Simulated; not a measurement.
Records of electronic-structure calculations.

### YSb (model cell, started as NiAs type): from the cell to its phonons

Symmetry: P6_3/mmc, No. 194, hexagonal system. Conventional cell: a = 4.290 Å, b = 4.290 Å, c = 7.408 Å, α = 90.00°, β = 90.00°, γ = 120.00°. Nearest to Y lie 6 Sb at 3.09 Å. Sb has 6 Y at 3.09 Å nearest. Farther neighbours are not listed.

```xyz
4
Lattice="4.2905 0.0000 0.0000 -2.1452 3.7156 0.0000 0.0000 0.0000 7.4084" Properties=species:S:1:pos:R:3 pbc="T T T"
Y     0.0000    0.0000    0.0000
Y     0.0000    0.0000    3.7042
Sb    0.0000    2.4771    1.8521
Sb    2.1452    1.2385    5.5563
```

* method: DFT PBEsol, scalar-relativistic, plane waves, PAW
* program: unnamed code
* settings of one run: cutoff 420 eV, 12×12×6 k-mesh, 2×2×1 q-mesh, Methfessel-Paxton occupations, smearing width 0.15 eV
* cost: 4 runs, 4.1 min in all on 4 threads of Intel Xeon 6975P-C (Granite Rapids), shared host (the runs of this entry)
* notes: The structure was built from a prototype and need not be the compound’s stable phase. The q mesh is too sparse to interpolate, so only the solved wavevectors are given. With no gap, or one that is small against the smearing, the frequencies hang on the k mesh and the smearing, most of all near Kohn anomalies. Spin-orbit coupling is left out, which can matter for the heavy elements here. The starting cell was built on a prototype and not taken from a measurement, so the phase need not exist. These are harmonic frequencies at zero temperature: anharmonic shifts, linewidths and thermal expansion are left out.
* space group after relaxation (within 0.01 Å): P6_3/mmc
* volume per atom: 29.5 Å³
* electronic character: no gap on this mesh
* highest optical mode at the zone centre (no LO-TO term): 200 cm⁻¹
* lowest optical zone-centre mode: 105 cm⁻¹
* lowest mode on the q mesh (acoustic modes at Γ apart): 58.6 cm⁻¹
* imaginary modes on the 2×2×1 q mesh: none

The structure is a minimum as far as tested: no mode is imaginary at the 2 irreducible wavevectors of the 2×2×1 mesh, and the softest away from the acoustic zeros lies at 59 cm⁻¹. The optical modes at Γ span 105 to 200 cm⁻¹.

[Logs are printed without paths, hosts, clocks, repeated set-up lines and the standing remarks that a program may print on its own settings, such as how far it seeks lower states.]

[Hosts, paths, dates, database ids (printed as entryN), source tags and the programs' standing remarks are cut or masked in the printed files.]
